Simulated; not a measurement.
# Calculated records

### Relaxing random alloy of the tetragonal HfO2 with Si on Hf sites line, x = 0.0625 (96 atoms)

The cell holds 96 atoms: 30 Hf, 64 O and 2 Si. Cell: a = 10.280 Å, b = 10.157 Å, c = 10.634 Å, α = 84.3°, β = 92.9°, γ = 91.5°. It derives from HfO2 (tetragonal HfO2 with Si on Hf sites) and SiO2, repeated 2×2×2. tetragonal HfO2 with Si on Hf sites: 96 atoms, 2 of 32 Hf sites given to Si at random, cell and internal coordinates interpolated linearly between the end members (Vegard's rule), displaced by a Gaussian of 0.02 Å. Lattice constants are starting values near those of PBE; then relaxed.

* method: Kohn-Sham DFT, PBE, PAW (set soft_2), plane waves (and 3 further levels or steps)
* program: unnamed code
* settings of one run: cutoff 420 eV, 2×2×2 k-mesh, Fermi-Dirac occupations, smearing width 0.025 eV, threads 5, repeats 1×1×1, PAW set soft 2
* cost: 8 runs, 2.7 min in all on 1 × NVIDIA H100 80GB HBM3 with 5 threads of AMD EPYC 7R13 (Zen 3), shared host (the runs of this entry)
* notes: The highest filled and lowest empty levels differ by 4.50 eV (on the run’s k-points); a semilocal functional tends to put such gaps too low. The host structure and its lattice constant were typed by rule, without a check against the phase diagram. The levels lack spin–orbit coupling, which is large for the heavy elements here.
* energy change in the relaxation: -107.1 meV/atom
* r.m.s. displacement: 0.332 Å
* largest displacement: 0.629 Å
* free energy per atom: -5306.1777 eV/atom
* density: 9.685 g/cm³
* pressure: -0.003303 GPa
* r.m.s. force component: 0.00128 eV/Å
* spacing of highest filled and lowest empty level: 4.495 eV
* wall time of the 8 DFT runs: 2.7 min

Relaxation lowers the energy by 107 meV/atom and moves atoms by 0.33 Å r.m.s.; the r.m.s. force component goes from 0.62 to 0.0013 eV/Å. Displacements are taken in the final cell, so they leave out its strain. By the final cutoffs 26 of 246 bonded pairs parted and 2 joined. The cell grew by 3.7 % in volume.

[Hosts, paths, dates, database ids (printed as entryN), source tags and the programs' standing remarks are cut or masked in the printed files.]
